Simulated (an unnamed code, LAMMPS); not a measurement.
# How settings change the result for glassy 85GeO2-15Li2O (mol %) (78 atoms), part 3 of 3

One fixed geometry of glassy 85GeO2-15Li2O (mol %) (78 atoms) is solved on a ladder of settings. A setting counts as converged where the r.m.s. difference of forces stays under 1 % of the r.m.s. force.

unnamed code; Kohn-Sham DFT, PBE, PAW (set soft_2), plane waves.

The cell: 22 Ge, 8 Li and 48 O. The quench rate of 10 K/ps is orders of magnitude faster than experiment. The starting topology of bonds comes from the classical model. Only the Γ point is sampled, in a cell whose shortest periodic width is 10 Å.

So far. Step 6 (Support functions medium): Forces differ from the reference by 4.3 meV/Å r.m.s., 0.36 % of their size, within a tolerance of 1 %; the energy by -7.3 meV/atom and the pressure by -0.098 GPa. It took 4.9 min and 15 cycles; the reference's time can't be set against it, since the two runs asked for unlike analyses. Step 7 (Functional r2SCAN (500 eV)): Forces differ from the reference by 164 meV/Å r.m.s., 14 % of their size; the pressure by -5.5 GPa and the gap by +0.56 eV.

## Step 9: The reference in detail

With the settings judged, the reference run is read for its physics.

Neighbours are counted within 2.08 Å (O-Ge), 2.58 Å (O-Li).

Length of the force by element and coordination:

```
element  coordination  atoms  mean length of the force (eV/Å)  spread  least   most
     Ge           all     22                             1.90   0.781  0.677   3.64
     Li           all      8                            0.661   0.302  0.295   1.31
     Li             2      1                            0.888       0  0.888  0.888
     Li             3      4                            0.785   0.303  0.593   1.31
     Li             4      2                            0.482   0.165  0.317  0.647
     Li             5      1                            0.295       0  0.295  0.295
      O           all     48                             1.94   0.944  0.312   4.46
      O             2     31                             1.68   0.851  0.312   4.34
      O             3     15                             2.37   0.957  0.860   4.46
      O             4      2                             2.78   0.442   2.34   3.23
```

Löwdin charges by element and coordination (they lack the spilled electrons, 0.044 e an atom on average):

| element | coordination | atoms | mean charge (e) | spread | least | most |
| --- | --- | --- | --- | --- | --- | --- |
| Ge | all | 22 | 1.62 | 0.0452 | 1.53 | 1.68 |
| Li | all | 8 | 0.798 | 0.015 | 0.770 | 0.821 |
| Li | 2 | 1 | 0.816 | 0 | 0.816 | 0.816 |
| Li | 3 | 4 | 0.802 | 0.012 | 0.791 | 0.821 |
| Li | 4 | 2 | 0.796 | 0.0052 | 0.791 | 0.802 |
| Li | 5 | 1 | 0.770 | 0 | 0.770 | 0.770 |
| O | all | 48 | -0.803 | 0.0768 | -1.03 | -0.696 |
| O | 2 | 31 | -0.764 | 0.0191 | -0.802 | -0.696 |
| O | 3 | 15 | -0.856 | 0.0767 | -0.975 | -0.759 |
| O | 4 | 2 | -1.02 | 0.0089 | -1.03 | -1.01 |

Density of states as counts of states in windows of 1 eV (from the Fermi level), total and the larger projections:

```
from (eV)  to (eV)  total   O p  Ge p  Ge s   O s
      -18      -17   27.9   0.2   4.5   0.6  21.2
      -17      -16   14.3   0.1   1.8   0.3  11.2
      -16      -15    5.5   0.1   0.7   0.1   4.3
      -15      -12    0.0   0.0   0.0   0.0   0.0
      -12      -11    2.7   1.6   0.1   0.9   0.1
      -11      -10    5.3   3.1   0.2   1.7   0.3
      -10       -9    8.7   5.1   0.5   2.4   0.6
       -9       -8   11.4   7.0   1.0   2.5   0.8
       -8       -7    9.9   6.4   1.3   1.5   0.6
       -7       -6   22.8  16.7   4.9   0.6   0.4
       -6       -5   19.2  14.2   4.4   0.2   0.2
       -5       -4   19.1  15.2   2.2   0.3   0.9
       -4       -3   45.4  39.0   3.5   0.3   1.6
       -3       -2   57.6  53.9   1.8   0.2   0.7
       -2       -1   57.6  55.2   0.9   0.1   0.4
       -1        0   26.8  25.8   0.4   0.0   0.1
        0        1    1.4   1.4   0.0   0.0   0.0
        1        2    2.0   0.2   0.1   0.9   0.5
        2        3    1.2   0.2   0.1   0.5   0.2
        3        4   10.0   2.0   1.6   4.1   1.7
        4        5   11.4   2.2   2.2   3.9   1.7
```

With fixed occupations the program's Fermi level is the highest filled level; weight inside the gap is the broadening of levels at its edges.

Between -26 and -18 eV lie 268 more states.

The levels nearest the highest filled one (over half full), pooled over k-points and spins:

```
level less the highest filled one (eV)  occupation
                                -0.519           2
                                -0.488           2
                                -0.406           2
                                -0.366           2
                                -0.203           2
                                     0           2
                                  1.44           0
                                  2.95           0
                                  3.13           0
                                  3.34           0
                                  3.59           0
                                  3.74           0
```

Valence density in the ac plane at fractional y = 0.292, with atoms of Ge and Li and O within 0.2 Å of it. It is the smooth field of the valence electrons, not physical close to the nuclei.

Ten steps, logarithmic in the rise over the least value, from '0' (0 e/Å³) to '9' (35 e/Å³), each cell a mean:
```
25873100000000000000000000112
32221110000111100112211011344
42100100002333111135432222466
31000000013565211245532332355
10000000013565200123322221122
00000001233332100001111110000
00000013785210000000000000000
00000013896210000000000000000
00000001343221000000000000000
00000000112332100000000000000
31000000012343111111000000003
63000000001222232222100000015
31011100000011465321000000002
00011110000001354210000023321
00011100000023321100000145541
01210000000245531000000145541
14530000001256631000001234321
03420000001234420000002454210
10000123222221100000014896211
21001355432210000000013685233
42001356521110000000001222345
32111234310011000000000001234
23542111100001100000000000112
27983100000000000000000000001
```
Columns run along a (10.4 Å), rows up along c (10.4 Å). Atoms in or near the plane, at fractional coordinates: Ge at (0.31, 0.69), Ge at (0.08, 0.00), Ge at (0.83, 0.21), Li at (0.00, 0.51), O at (0.95, 0.88), O at (0.41, 0.83), O at (0.24, 0.15), O at (0.47, 0.31), O at (0.89, 0.36).

ELF in the ac plane at fractional y = 0.292, with atoms of Ge and Li and O within 0.2 Å of it. It is the smooth field of the valence electrons, not physical close to the nuclei.

Ten even steps from '_' (0.06 × 1e-1) to '@' (9.82 × 1e-1), each cell a mean:
```
--..____::----..__________..........::----..____..::==++==
**--..::--++++--____::----::......--**####++::..::++######
##++....::====..__::##%%##**--..::++%%######--::::++##++**
%%++..____....____==%%##++##**::..++%%####**--..::==####%%
**--__________....--##**++####::..==%%%%##++::..::::==**##
::______..::::::::::==######++..__::++**==::..........::--
______..::--::::____..::--::..______....____..----::______
______....::::..______::::..________________::++++++::____
____________........::++**++--______________::==++++--..__
..____________....::++##%%##++..__::----..____..::::..____
%%--__....________--##%%%%##==..::==****==..__________..##
@@==__--==::..____::++####++::..::==####**::__________::@@
--__::****==--..____..::::::..__..--****++..__..==++==..::
____--**##**==::________..::::....::--==::____==##%%%%**--
::__..==****==::____..==****++==::......____::**%%####%%##
........::::..______--##%%****##==..________--**##++**%%##
__**%%==____________--####==**%%**::______..::==****##**==
__==##--__::----::..::==####%%%%++______....::....----::..
--..____::##%%##**--::::--==++--..____..::....______::::--
%%++..__==%%##**##++::::....__________..::....____..==**%%
%%**::..==%%##++##**--....::..________............--**####
##++::..::**%%%%##++....--====::..____________....--**%%##
==::......::--====..__..--++++--..________________..--++++
::______......__________::----::..____________________....
```
Columns run along a (10.4 Å), rows up along c (10.4 Å). Atoms in or near the plane, at fractional coordinates: Ge at (0.31, 0.69), Ge at (0.08, 0.00), Ge at (0.83, 0.21), Li at (0.00, 0.51), O at (0.95, 0.88), O at (0.41, 0.83), O at (0.24, 0.15), O at (0.47, 0.31), O at (0.89, 0.36).

Mean Löwdin charges: Ge +1.62, Li +0.80, O -0.80 e (they miss 0.55 % of the electrons, so they add up to more than the cell's charge). The largest share in the top eV of filled states is O p (98 % of the projected weight), and in the lowest eV of empty states Ge s (48 % of the projected weight).

## Step 10: Distances and neighbours

Bonds and neighbours are counted at the geometry of the runs.

Density 3.61 g/cm³, 14.27 Å³ an atom.

g(r), total and by pair (bins of 0.2 Å):

| r (Å) | total | O-O | O-Ge | O-Li | Ge-Ge | Ge-Li | Li-Li |
| --- | --- | --- | --- | --- | --- | --- | --- |
| 1.60 | 1.15 | 0.00 | 3.30 | 0.00 | 0.00 | 0.00 | 0.00 |
| 1.80 | 3.31 | 0.00 | 9.08 | 1.31 | 0.00 | 0.00 | 0.00 |
| 2.00 | 0.56 | 0.00 | 0.00 | 4.46 | 0.00 | 0.00 | 0.00 |
| 2.20 | 0.15 | 0.00 | 0.08 | 0.98 | 0.00 | 0.00 | 0.00 |
| 2.40 | 0.20 | 0.00 | 0.00 | 0.81 | 0.00 | 0.00 | 9.62 |
| 2.60 | 0.66 | 1.51 | 0.07 | 0.00 | 0.00 | 0.36 | 3.94 |
| 2.80 | 1.70 | 3.97 | 0.10 | 0.58 | 0.00 | 1.24 | 1.68 |
| 3.00 | 0.77 | 1.65 | 0.05 | 0.39 | 0.00 | 1.13 | 1.47 |
| 3.20 | 0.95 | 0.80 | 0.40 | 1.02 | 2.64 | 2.99 | 0.00 |
| 3.40 | 1.16 | 1.01 | 0.64 | 0.91 | 3.95 | 2.22 | 0.00 |
| 3.60 | 0.76 | 0.65 | 0.78 | 0.99 | 0.42 | 1.17 | 1.08 |
| 3.80 | 0.94 | 0.85 | 1.19 | 0.95 | 0.51 | 0.72 | 0.00 |
| 4.00 | 0.95 | 0.40 | 1.54 | 1.28 | 0.80 | 0.63 | 0.00 |
| 4.20 | 1.14 | 0.63 | 1.81 | 1.23 | 1.04 | 0.14 | 2.31 |
| 4.40 | 1.29 | 0.68 | 2.29 | 1.25 | 0.85 | 0.26 | 0.00 |
| 4.60 | 1.20 | 0.83 | 1.54 | 1.52 | 0.62 | 1.41 | 2.66 |
| 4.80 | 0.94 | 0.95 | 0.60 | 1.21 | 1.59 | 1.31 | 1.79 |
| 5.00 | 0.94 | 1.43 | 0.57 | 0.74 | 0.81 | 0.71 | 0.00 |

Bonds by pair of elements; cutoffs follow the first minimum of g(r), held within bounds set by covalent radii, and pairs that aren't listed don't count as bonded:

```csv
pair A-B,cutoff (Å),bonds,mean length (Å),spread (Å),shortest (Å),B about A,A about B
O-Ge,2.08,88,1.73,0.041,1.63,1.83,4
O-Li,2.58,27,2.05,0.171,1.87,0.562,3.38
```

How many atoms have how many bonded neighbours:

```csv
element,mean,2,3,4,5
Ge,4,0,0,22,0
Li,3.38,1,4,2,1
O,2.40,31,15,2,0
```

Oxygen atoms by the number of network formers (Si, P, Ge, B, Al, As, Ga) bound to them:

| network formers bound to O | O atoms | per cent |
| --- | --- | --- |
| 0 | 0 | 0 |
| 1 | 8 | 16.7 |
| 2 | 40 | 83.3 |

Network units: each former by its oxygen neighbours and how many of them bridge to another former:

```
former  O neighbours  bridging O  atoms
    Ge             4           2      2
    Ge             4           3      4
    Ge             4           4     16
```

Rings of the network by King's shortest-path rule, up to 12 atoms, one path for each pair of neighbours; H, halogens, alkali and alkaline-earth atoms are left out, and the last column divides by all other atoms, bonded or not:

| ring size (atoms) | rings | per network atom |
| --- | --- | --- |
| 8 | 2 | 0.029 |
| 10 | 4 | 0.057 |
| 12 | 6 | 0.086 |

First main peaks of g(r), for some of the pairs, lie near 2.8 Å (O-O), 1.7 Å (O-Ge), 1.9 Å (O-Li) and 3.3 Å (Ge-Ge). By these cutoffs all Ge atoms have 4, 50 % of Li atoms have 3 and 65 % of O atoms have 2 bonded neighbours. 83 % of the oxygens bridge two formers (Ge) and 17 % are non-bridging. The commonest Ge unit has 4 oxygens, 4 of them shared with other formers (16 of 22 atoms). Rings of 12 atoms are the most common (50 % of those counted); sizes run from 8 to 12, where the search stops.

Local excerpt of 13 atoms (numbers count through the whole input) about O73, picked at random; x, y, z are measured from there.

```
atom      x      y      z  distance (Å)  bonds  Löwdin charge (e)     Fx     Fy  Fz (eV/Å)
 O73   0.00   0.00   0.00          0.00      2              -0.78   1.19   0.69      -0.63
Ge12  -0.20   0.46   1.66          1.73      4               1.64   1.32  -0.52       0.50
Ge14  -0.77  -0.82  -1.34          1.75      4               1.63  -0.45   0.58      -0.28
 O74  -2.01   0.31  -1.84          2.74      2              -0.77   0.42  -0.80       0.16
Li28   1.75   1.29  -1.71          2.76      2               0.82  -0.56   0.52      -0.46
 O37  -1.57  -2.20  -0.63          2.77      2              -0.77  -2.16   0.87      -0.39
 O34   1.29   1.29   2.09          2.77      3              -0.80   0.51   1.31      -1.09
 O31  -0.22  -0.93   2.63          2.80      2              -0.77  -0.64  -0.31       0.18
 O45  -1.61   1.42   1.81          2.81      2              -0.75  -0.77   1.17       0.12
 O55   0.30  -1.47  -2.48          2.90      2              -0.77   0.15  -0.08      -0.27
 O35   0.48  -3.49   0.46          3.55      2              -0.79  -1.74   0.27      -1.53
 O63   0.60   1.25  -3.29          3.57      3              -0.94   0.67   0.00       1.51
Ge20  -1.20  -3.70   0.04          3.89      4               1.67   1.74   0.23       1.45
```

The column of bonds counts only the pairs O-Ge within 2.08 Å, O-Li within 2.58 Å; other neighbours, such as metal atoms beside each other in a compound, aren't counted, and periodic images can show an atom twice.

## Step 11: Summary of results

```yaml
free_energy_per_atom: -1581.5515 eV/atom
pressure: 6.845 GPa
r_m_s_force_component: 1.172 eV/Å
spacing_of_highest_filled_and_lowest_empty_level: 1.444 eV
wall_time_of_the_5_dft_runs: 8 min
```

What this shows: No finished run tests a higher cutoff or a denser k-mesh on its own, so convergence there is open. Of the numerical variants, support functions medium (0.36 %) stays within 1 % of the reference; cutoff 200 eV (24 %) lies over 1 %. Among the changes of functional, dispersion, potentials or spin set against this reference, functional r2SCAN (500 eV) moves the forces most, by 164 meV/Å r.m.s. (14 %). At 78 atoms the run with support functions medium takes roughly 7.4 times the time of plane waves (whose run also made extra analyses, so the like-for-like ratio is larger), in 15 SCF cycles against 9. In energy the support functions at preset levels lie below plane waves at 420 eV. Their grid holds more waves than that cutoff, so part of the difference is likely the reference's own basis error.

The highest filled and lowest empty levels differ by 1.44 eV (at Γ alone); a semilocal functional tends to put such gaps too low. In a disordered cell it changes from sample to sample, and tail or defect levels can set it. By these cutoffs all Ge atoms have 4, 50 % of Li atoms have 3 and 65 % of O atoms have 2 bonded neighbours. 83 % of the oxygens bridge two formers (Ge) and 17 % are non-bridging.

What to keep in mind: The force components of 1.2 eV/Å r.m.s. reflect the temperature of the frame as well as the gap between the generating potential and DFT. The pressure of 6.8 GPa is that of one thermal frame, in which the classical model's bond lengths enter as well as the volume, without the kinetic term.

Measured cost of this study's runs, whether or not they are used above (Li4Ge11O24, 78 atoms), on shared hosts:

| program | run | level | k-mesh | cutoff | hardware | wall time |
| --- | --- | --- | --- | --- | --- | --- |
| unnamed code | SCF and DOS | PBE | 1×1×1 | 420 eV | 4 threads of Arm Neoverse N1 | 40 s |
| unnamed code | SCF and DOS | PBEsol | 1×1×1 | 420 eV | 4 threads of Arm Neoverse N1 | 38 s |
| unnamed code | SCF and DOS (altered settings) | PBE | 1×1×1 | 200 eV | 4 threads of Arm Neoverse N1 | 19 s |
| unnamed code | SCF and DOS | PBE, medium-accuracy support functions | 1×1×1 | 464 eV | 4 threads of Arm Neoverse N1 | 4.9 min |
| unnamed code | SCF and DOS | r2SCAN | 1×1×1 | 500 eV | 4 threads of Arm Neoverse N1 | 91 s |

[Logs are printed without paths, hosts, clocks, repeated set-up lines and the standing remarks that a program may print on its own settings, such as how far it seeks lower states.]

[Hosts, paths, dates, database ids (printed as entryN), source tags and the programs' standing remarks are cut or masked in the printed files.]
